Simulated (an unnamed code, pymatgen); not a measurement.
**An unknown phase: cell and symmetry from its lines**

Radiation: neutrons of λ = 1 Å. One phase. Its formula is Lu3Au. Its calculated density is 10.00 g/cm³.

Calculated pattern (pymatgen): kinematic powder neutron diffraction, constant wavelength, bound coherent scattering lengths of natural elements, Lorentz factor 1/(sin² θ cos θ), nuclear scattering alone, no thermal factor. Listed are lines of intensity 1 or more between 2° and 40°.

```tsv
2θ (°)	I
4.635	6.3
13.935	3.7
18.482	100.0
18.616	40.7
19.064	1.5
23.221	5.4
23.328	4.1
26.254	50.7
26.349	83.2
29.840	3.4
29.926	10.1
32.379	56.4
32.884	2.9
33.829	2.8
35.403	7.4
37.469	26.1
37.747	5.8
37.983	9.0
38.819	2.2
```

Find the lattice, the cell and the symmetry.

The lines index on tetragonal axes, where 1/d² = (h² + k²)/a² + l²/c². Least squares over the listed lines gives 1/a² = 0.103156 and 1/c² = 0.006540 Å⁻².

```
2θ (°)  1/d² obs  hkl  1/d² calc
 4.635   0.00654  001    0.00654
13.935   0.05886  003    0.05886
18.482   0.10315  100    0.10316
18.616   0.10464  004    0.10464
19.064   0.10969  101    0.10970
23.221   0.16202  103    0.16201
23.328   0.16349  005    0.16350
26.254   0.20632  110    0.20631
26.349   0.20779  104    0.20779
29.840   0.26516  113    0.26517
29.926   0.26666  105    0.26665
32.379   0.31095  114    0.31095
32.884   0.32046  007    0.32046
33.829   0.33859  106    0.33859
35.403   0.36981  115    0.36981
37.469   0.41263  200    0.41262
37.747   0.41856  008    0.41855
37.983   0.42361  107    0.42361
38.819   0.44174  116    0.44175
```

Cell: a = 3.1135 Å, c = 12.3656 Å; volume 119.9 Å³.

In the true structure no condition holds for general hkl: the lattice is primitive. The space group sets no further condition on zones or rows. Absences alone leave P4, P-4, P4/m, P422, P4mm, P-42m, P-4m2 and P4/mmm; intensities must choose among them.

Z = ρV/(1.6605 M) = 10.00 × 119.9/(1.6605 × 721.87) = 1.00, so Z = 1.

The pattern was computed from this structure, Lu3Au, P4/mmm (no. 123):

| site | atom | x | y | z |
| --- | --- | --- | --- | --- |
| 1a | Au | 0 | 0 | 0 |
| 2g | Lu | 0 | 0 | 0.7746 |
| 1b | Lu | 0 | 0 | 1/2 |

The structure is made up (other elements in a known structure type) and was relaxed with DFT (PBE) in that symmetry; it need not be stable.

Wall times of the underlying runs (Lu3Au), all on 4 threads of Intel Xeon Platinum 8375C at 2.90GHz (Ice Lake), shared host:

| program | run | level | atoms | k-mesh | cutoff | wall time |
| --- | --- | --- | --- | --- | --- | --- |
| pymatgen | neutron powder pattern | – | – | – | – | 1.2 s |
| unnamed code | cell relaxation | PBE | 4 | 8×8×3 | 420 eV | 26 s |

[Logs are printed without paths, hosts, clocks, repeated set-up lines and the standing remarks that a program may print on its own settings, such as how far it seeks lower states.]

[A formula made up here can match a known compound.]
